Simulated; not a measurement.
# A AlN/MgO heterostructure: alignment and tunnelling, part 5 of 5

Wanted: offsets, T(E) and decay with thickness for AlN/MgO. The lead is AlN rock salt(001) and the layer set into it MgO rock salt(001), on a common net of side 2.942 Å (+2.2 % and -2.1 % against typed lattice constants near PBE's). Layer spacings come from each crystal relaxed along the normal on that net, and the joins take the mean spacing. The first steps treat the bulk crystals alone. r2SCAN has lattice constants of its own, so the true strain differs.

r2SCAN DFT, plane waves, PAW files (the session's first sound run).

So far. Step 12 (Band offsets): The valence offset is -2.80 eV. Inside the windows the averaged potential varies by 6.0e-4 eV at most, within the program's limit of 0.03 eV. By hand: the valence edge lies +6.584 eV from the mean potential in the first crystal and +4.945 eV in the second, and the means differ by -1.163 eV across the join, so the offset is (+4.945) − (+6.584) + (-1.163) = -2.802 eV. Step 14 (Relaxing the interfaces): The largest force component on a free atom ends at 0.0097 eV/Å.

## (15) T(E) with relaxed joins, stack AlN 9 / MgO 2, barrier thickness 4.16 Å

This step: r2SCAN DFT, plane waves, PAW files; ballistic transmission by layer matching, the first crystal as both leads.

T(E) again on the relaxed positions.

input.yaml

```yaml
crystal:
  lattice:
    - [2.942, 0.0, 0.0]
    - [0.0, 2.942, 0.0]
    - [1.471, 1.471, 22.011075405]
  atoms:
    - { symbol: "N", position: [-0.0001719812, -0.0001719812, 0.0003437845] }
    - { symbol: Al, position: [0.4997379516, 0.4997379516, 0.0005240175] }
    - { symbol: "N", position: [0.4551267897, 0.4551267897, 0.0897464206] }
    - { symbol: Al, position: [-0.0448732103, -0.0448732103, 0.0897464206] }
    - { symbol: "N", position: [-0.0897464207, -0.0897464207, 0.1794928413] }
    - { symbol: Al, position: [0.4102535793, 0.4102535793, 0.1794928413] }
    - { symbol: "N", position: [0.365380369, 0.365380369, 0.2692392619] }
    - { symbol: Al, position: [-0.134619631, -0.134619631, 0.2692392619] }
    - { symbol: "N", position: [-0.1794928413, -0.1794928413, 0.3589856826] }
    - { symbol: Al, position: [0.3205071587, 0.3205071587, 0.3589856826] }
    - { symbol: "N", position: [0.2756339484, 0.2756339484, 0.4487321032] }
    - { symbol: Al, position: [-0.2243660516, -0.2243660516, 0.4487321032] }
    - { symbol: "N", position: [-0.2692392619, -0.2692392619, 0.5384785238] }
    - { symbol: Al, position: [0.2307607381, 0.2307607381, 0.5384785238] }
    - { symbol: "N", position: [0.1858875277, 0.1858875277, 0.6282249445] }
    - { symbol: Al, position: [-0.3141124723, -0.3141124723, 0.6282249445] }
    - { symbol: "N", position: [-0.3588137013, -0.3588137013, 0.7176275806] }
    - { symbol: Al, position: [0.1412763658, 0.1412763658, 0.7174473476] }
    - { symbol: O, position: [0.0945865456, 0.0945865456, 0.8108270195] }
    - { symbol: Mg, position: [-0.4056768726, -0.4056768726, 0.8113537182] }
    - { symbol: O, position: [-0.4535722282, -0.4535722282, 0.9071443456] }
    - { symbol: Mg, position: [0.04669119, 0.04669119, 0.9066176469] }
kpoints:
  mp_grid: { grid: [8, 8, 1] }
scf:
  occupations: { method: fixed }
  max_iter: 120
hamiltonian:
  xc: r2scan
output:
  eigenvalues: true
  transmission:
    leads: [[8, 10]]
    kpoints: [[0.0, 0.0]]
    e_range: [-1.5, 6.8]
    de: 0.1
  write_potential: true
  write_density: true
  volumetric_format: npy
```

Started as:

```bash
$ dft run input.yaml --threads 4 --pin off --max-ram 8192MiB --backend cpu --events-out ev --progress --plain --runs-dir out
```

Numbers of over 12 decimals in the logs are rounded to 6 here.

The program printed:

```text
[...]
Crystal: 22 atoms, lattice volume = 190.514 Å³
Basis set: ecut = 500 eV, 4861 PW (Γ), exchange–correlation on 96×96×648 points (64 copies of the dense FFT grid, shifted against one another)
Bands: 74, of which v1, the nominal top of the filled ones, is band 52 counted from 1 (51 counted from 0)
Symmetry: 4 space group operations
k-points: 21 of 64
[...]
SCF iter   1: F=—  HF=-13347.955355 eV  |F-HF|=—  |Δ(HF+E_count)|=         —  Δρ=8.06e-3  dr2=1.24e-1  dr2_τ=1.51e0  ethr=1.77e-3  ⟨swp⟩=5.8  Hψ=5758  notcnv=0  defer=395
[...]
SCF iter   7: F=-13349.252556 eV  HF=-13349.252556 eV  |F-HF|=3.94e-9  |Δ(HF+E_count)|=   3.28e-7  Δρ=7.78e-6  dr2=8.19e-8  dr2_τ=1.56e-8  ethr=9.62e-11  ⟨swp⟩=21.9  Hψ=13389  notcnv=0
SCF 1 converged in 7 iterations: F = -13349.252556 eV  dr2 = 8.19e-8
[...]
transmission: 3 of 30 steps passed
transmission: 11 of 30 steps passed
[...]
transmission: 30 of 30 steps passed
SCF converged after 7 iterations
Free energy (F): -13349.252556 eV
[...]
Internal energy: -13349.252556 eV  (E = F + TS)
E sigma→0 (E₀):  -13349.252556 eV
Fermi energy:    10.597233 eV
[...]
--- Band table (eV; the first three rows and the last of 21) ---
  k-point 0: bands = [... 48 lower, 10.3159, 10.3159, 10.5972, 10.5972, 15.2010, 15.6451, 16.0886, 16.3941, ... 18 higher]
  k-point 1: bands = [... 48 lower, 10.1676, 10.1909, 10.2812, 10.5347, 15.6794, 16.0921, 16.4820, 17.1122, ... 18 higher]
  k-point 2: bands = [... 48 lower, 9.8346, 9.8726, 10.1422, 10.3189, 16.4212, 16.8701, 17.1462, 17.5408, ... 18 higher]
  k-point 20: bands = [... 48 lower, 7.8594, 7.8935, 8.0275, 8.0593, 15.8273, 16.0477, 16.1910, 16.7996, ... 18 higher]
--- Transmission ---
  basis      : 89 plane waves across, 30 finite elements along
  points     : 1, as listed
[...]
channels       : 0.000000e0 a spin
[...]
slowest decay  : 0.3721 /Å at (0.0000, 0.0000)
  junction   : crystal 0 to crystal 0, 8.19 to 28.23 Å
    transmission   : 0.000000e0 a spin
[...]
```

Wall time 12 s (4 threads of Arm Neoverse V2, shared host); peak memory 1.2 GiB; 47 s of CPU time.

Numbers from this step:

```yaml
gap_on_the_k_mesh: 4.604 eV
```

One spin. The transmission, mean over the listed wavevectors by energy, zero at the highest filled level on the SCF mesh:

```tsv
energy (eV)	transmission, mean over the listed wavevectors
-1.50	0.326
-1.20	0.257
-0.90	0.177
-0.60	0.0892
-0.40	0.0290
-0.10	0.00216
0.00	0.00110
0.20	0
0.50	0
0.80	0
1.10	0
1.40	0
1.60	0
1.90	0
2.20	0
2.50	0
2.80	0
3.10	0
3.40	0
3.70	0
3.90	0
4.20	0
4.50	0
4.80	0
5.10	0.00612
5.40	0.0276
5.70	0.168
5.90	0.901
6.20	0.987
6.50	1.03
6.80	1.09
```

At the listed wavevectors the lead's channels close after +0.00 eV and open again at +4.90 eV (grid energies). At +5.10 eV, 0.2 eV over the upper of these grid energies, the mean transmission is 0.0061, and at -0.20 eV it is 0.0032. In the worse lead the potential repeats within 0.1 meV, which the program lets pass.

## (16) The same cell, other settings

This step: r2SCAN DFT, plane waves, PAW files; ballistic transmission by layer matching, the first crystal as both leads; changed: output.transmission.e_range = [-5, 2], output.transmission.de = 0.1.

System of this step: AlN (9) / MgO (1). The cell holds 20 atoms: 9 N, 9 Al, 1 O and 1 Mg. Cell: a = 2.942 Å, b = 2.942 Å, c = 19.895 Å, α = 90.0°, β = 90.0°, γ = 90.0°. Regions: 0: AlN, 18 atoms (9 N and 9 Al); 1: MgO, 2 atoms (1 O and 1 Mg). The structure's axis is c.

This run repeats an earlier one, its twin (the barrier run, AlN 9 / MgO 1), with one setting changed (output.transmission.e_range; files written aside). It is meant to test what the energy window and step decide. Where the input is shown as a difference, that is against the step before, not the twin.

input.yaml

```yaml
crystal:
  lattice:
    - [2.942, 0.0, 0.0]
    - [0.0, 2.942, 0.0]
    - [0.0, 0.0, 19.8949062468]
  atoms:
    - { symbol: "N", position: [0.0, 0.0, 0.0] }
    - { symbol: Al, position: [0.5, 0.5, 0.0] }
    - { symbol: "N", position: [0.5, 0.5, 0.0992925127] }
    - { symbol: Al, position: [0.0, 0.0, 0.0992925127] }
    - { symbol: "N", position: [0.0, 0.0, 0.1985850255] }
    - { symbol: Al, position: [0.5, 0.5, 0.1985850255] }
    - { symbol: "N", position: [0.5, 0.5, 0.2978775382] }
    - { symbol: Al, position: [0.0, 0.0, 0.2978775382] }
    - { symbol: "N", position: [0.0, 0.0, 0.397170051] }
    - { symbol: Al, position: [0.5, 0.5, 0.397170051] }
    - { symbol: "N", position: [0.5, 0.5, 0.4964625637] }
    - { symbol: Al, position: [0.0, 0.0, 0.4964625637] }
    - { symbol: "N", position: [0.0, 0.0, 0.5957550765] }
    - { symbol: Al, position: [0.5, 0.5, 0.5957550765] }
    - { symbol: "N", position: [0.5, 0.5, 0.6950475892] }
    - { symbol: Al, position: [0.0, 0.0, 0.6950475892] }
    - { symbol: "N", position: [0.0, 0.0, 0.794340102] }
    - { symbol: Al, position: [0.5, 0.5, 0.794340102] }
    - { symbol: O, position: [0.5, 0.5, 0.897170051] }
    - { symbol: Mg, position: [0.0, 0.0, 0.897170051] }
kpoints:
  mp_grid: { grid: [8, 8, 1] }
scf:
  occupations: { method: fixed }
  max_iter: 120
hamiltonian:
  xc: r2scan
output:
  eigenvalues: true
  transmission:
    leads: [[8, 10]]
    kpoints: [[0.0, 0.0]]
    e_range: [-5, 2]
    de: 0.1
  write_potential: true
  write_density: true
  volumetric_format: npy
```

The program printed:

```text
[...]
Crystal: 20 atoms, lattice volume = 172.198 Å³
Basis set: ecut = 500 eV, 4393 PW (Γ), exchange–correlation on 96×96×600 points (64 copies of the dense FFT grid, shifted against one another)
Bands: 64, of which v1, the nominal top of the filled ones, is band 44 counted from 1 (43 counted from 0)
Symmetry: 16 space group operations
[...]
k-points: 15 of 64
[...]
SCF iter   1: F=—  HF=-10849.669758 eV  |F-HF|=—  |Δ(HF+E_count)|=         —  Δρ=7.90e-3  dr2=1.15e-1  dr2_τ=1.43e0  ethr=1.77e-3  ⟨swp⟩=5.5  Hψ=3584  notcnv=0  defer=250
[...]
SCF iter   8: F=-10850.880650 eV  HF=-10850.880650 eV  |F-HF|=7.59e-10  |Δ(HF+E_count)|=   3.46e-8  Δρ=2.84e-6  dr2=8.62e-9  dr2_τ=1.98e-9  ethr=1.14e-10  ⟨swp⟩=20.9  Hψ=6784  notcnv=0
SCF 1 converged in 8 iterations: F = -10850.880650 eV  dr2 = 8.62e-9
[...]
transmission: 3 of 28 steps passed
transmission: 11 of 28 steps passed
[...]
transmission: 28 of 28 steps passed
SCF converged after 8 iterations
Free energy (F): -10850.880650 eV
[...]
Internal energy: -10850.880650 eV  (E = F + TS)
E sigma→0 (E₀):  -10850.880650 eV
Fermi energy:    10.598527 eV
[...]
--- Band table (eV; the first three rows and the last of 15) ---
  k-point 0: bands = [... 40 lower, 10.2791, 10.2791, 10.5985, 10.5985, 15.5359, 15.7974, 16.1750, 16.3738, ... 16 higher]
  k-point 1: bands = [... 40 lower, 10.1663, 10.1923, 10.2481, 10.5351, 16.0136, 16.3144, 16.5552, 17.1827, ... 16 higher]
  k-point 2: bands = [... 40 lower, 9.8225, 9.8785, 10.1189, 10.3170, 16.7395, 16.9867, 17.2336, 17.8099, ... 16 higher]
  k-point 14: bands = [... 40 lower, 7.7032, 8.0063, 8.0850, 8.0850, 15.3173, 16.1668, 16.5287, 16.5329, ... 16 higher]
--- Transmission ---
  basis      : 89 plane waves across, 28 finite elements along
  points     : 1, as listed
[...]
channels       : 0.000000e0 a spin
[...]
slowest decay  : 0.3649 /Å at (0.0000, 0.0000)
  junction   : crystal 0 to crystal 0, 8.19 to 26.11 Å
    transmission   : 0.000000e0 a spin
[...]
```

Run time: 7.3 s. Hardware: 4 threads; peak memory 1 GiB.

Numbers from this step:

* free energy: -10850.8807 eV
* gap on the k-mesh: 4.719 eV

One spin. The transmission, mean over the listed wavevectors by energy, zero at the highest filled level on the SCF mesh:

```tsv
energy (eV)	transmission, mean over the listed wavevectors
-5.0000	0.677
-4.8000	0.682
-4.5000	0.694
-4.3000	0.703
-4.0000	0.720
-3.8000	0.732
-3.5000	0.750
-3.3000	0.762
-3.0000	0.866
-2.8000	0.995
-2.5000	1.09
-2.3000	1.12
-2.1000	1.13
-2.0000	1.13
-1.8000	1.12
-1.5000	1.07
-1.3000	1.03
-1.0000	0.918
-0.8000	0.802
-0.5000	0.495
-0.3000	0.136
0.0000	0.0383
0.2000	0
0.5000	0
0.7000	0
1.0000	0
1.2000	0
1.5000	0
1.7000	0
2.0000	0
```

The mean transmission between -1.50 and +2.00 eV is 0.284 against 0.284 in the twin: no change within 1 %.

## (17) A check of the settings

This step: r2SCAN DFT, plane waves, PAW files; ballistic transmission by layer matching, the first crystal as both leads; changed: scf.occupations.method = "cold", scf.occupations.width = 0.001.

This run repeats an earlier one, its twin (the barrier run, AlN 9 / MgO 1), with two settings changed (scf.occupations.method, scf.occupations.width; files written aside). It is meant to test how much rests on the smearing. Where the input is shown as a difference, that is against the step before, not the twin.

Changes to input.yaml since step 16:

```diff
@@ -29,3 +29,3 @@
 scf:
-  occupations: { method: fixed }
+  occupations: { method: cold, width: 0.001 }
   max_iter: 120
@@ -38,3 +38,3 @@
     kpoints: [[0.0, 0.0]]
-    e_range: [-5, 2]
+    e_range: [-1.5, 6.8]
     de: 0.1
```

The program printed:

```text
[...]
Crystal: 20 atoms, lattice volume = 172.198 Å³
Basis set: ecut = 500 eV, 4393 PW (Γ), exchange–correlation on 96×96×600 points (64 copies of the dense FFT grid, shifted against one another)
Bands: 64, of which v1, the nominal top of the filled ones, is band 44 counted from 1 (43 counted from 0)
Symmetry: 16 space group operations
[...]
k-points: 15 of 64
[...]
SCF iter   1: F=—  HF=-10849.670859 eV  |F-HF|=—  |Δ(HF+E_count)|=         —  Δρ=7.93e-3  dr2=1.16e-1  dr2_τ=1.44e0  ethr=1.77e-3  ⟨swp⟩=9.5  Hψ=5292  notcnv=0  defer=75
[...]
SCF iter   8: F=-10850.880650 eV  HF=-10850.880650 eV  |F-HF|=2.86e-10  |Δ(HF+E_count)|=   4.05e-8  S|Δr|=    0.00e0  Δρ=2.78e-6  dr2=8.58e-9  dr2_τ=2.08e-9  ethr=1.14e-10  ⟨swp⟩=18.3  Hψ=4776  notcnv=0
SCF 1 converged in 8 iterations: F = -10850.880650 eV  dr2 = 8.58e-9
[...]
transmission: 3 of 29 steps passed
transmission: 11 of 29 steps passed
[...]
transmission: 29 of 29 steps passed
SCF converged after 8 iterations
Stability not checked: this state was not tested for a lower state beside it, because cold or Methfessel-Paxton smearing, or corrected tetrahedra, fill the levels in a way that the test cannot read (fill_not_monotonic; see scf.lower_state_search)
Free energy (F): -10850.880650 eV
[...]
Internal energy: -10850.880650 eV  (E = F + TS)
E sigma→0 (E₀):  -10850.880650 eV
Fermi energy:    12.958617 eV
Step filling:    the computed levels leave a gap of 4.7188 eV = 4718.8 smearing widths at the electron count; against every level under it full and every level over it empty, smearing changes F+E_penalty+E_count by +0.00e0 meV and its σ→0 estimate by +0.00e0 meV
[...]
--- Band table (eV; the first three rows and the last of 15) ---
  k-point 0: bands = [... 40 lower, 10.2791, 10.2791, 10.5985, 10.5985, 15.5359, 15.7974, 16.1750, 16.3738, ... 16 higher]
  k-point 1: bands = [... 40 lower, 10.1663, 10.1923, 10.2481, 10.5351, 16.0136, 16.3144, 16.5552, 17.1827, ... 16 higher]
  k-point 2: bands = [... 40 lower, 9.8225, 9.8785, 10.1189, 10.3170, 16.7395, 16.9867, 17.2336, 17.8099, ... 16 higher]
  k-point 14: bands = [... 40 lower, 7.7032, 8.0063, 8.0850, 8.0850, 15.3173, 16.1668, 16.5287, 16.5329, ... 16 higher]
--- Transmission ---
  basis      : 89 plane waves across, 29 finite elements along
  points     : 1, as listed
[...]
channels       : 0.000000e0 a spin
[...]
slowest decay  : 0.3733 /Å at (0.0000, 0.0000)
  junction   : crystal 0 to crystal 0, 8.19 to 26.11 Å
    transmission   : 0.000000e0 a spin
[...]
```

Elapsed: 7.5 s, on 4 threads; peak memory 1 GiB.

Numbers from this step:

* Fermi energy: 12.96 eV

One spin. Transmission, mean over the listed wavevectors against energy, zero at the Fermi level:

```tsv
energy (eV)	transmission, mean over the listed wavevectors
-1.50	0
-1.20	0
-0.90	0
-0.60	0
-0.40	0
-0.10	0
0.00	0
0.20	0
0.50	0
0.80	0
1.10	0
1.40	0
1.60	0
1.90	0
2.20	0
2.50	0.00925
2.70	0.999
2.80	0.521
3.10	0.0513
3.40	0.0510
3.70	1.11
3.90	1.39
4.20	1.52
4.40	1.54
4.50	1.54
4.80	1.50
5.10	1.43
5.40	1.30
5.70	1.03
5.90	0.610
6.20	0.640
6.50	0.668
6.80	0.696
```

The transmission at the Fermi level comes to 0. At the computed energies it stays below 0.01 from -1.50 to 2.5 eV, and perhaps beyond the range computed.

## (18) What came out

```json
{"valence-band offset (barrier less lead)": "-2.80 eV", "conduction-band offset (barrier less lead)": "-1.76 eV"}
```

What this shows: On joins as laid the valence offset is -2.80 eV and the conduction offset -1.76 eV. The gaps are staggered (type II): the layer blocks holes and collects electrons. Relaxing the joins leaves the cell's gap unchanged within 5 meV. The offsets join the lowest edges, whatever their valley, so carriers of one wavevector can meet a higher barrier. r2SCAN still narrows gaps, if less than LDA and GGA do, and that error enters the offsets. The transmission is the mean over the listed wavevectors alone, without spin-orbit coupling.

[Logs are printed without paths, hosts, clocks, repeated set-up lines and the standing remarks that a program may print on its own settings, such as how far it seeks lower states.]

[Hosts, paths, dates, database ids (printed as entryN), source tags and the programs' standing remarks are cut or masked in the printed files.]
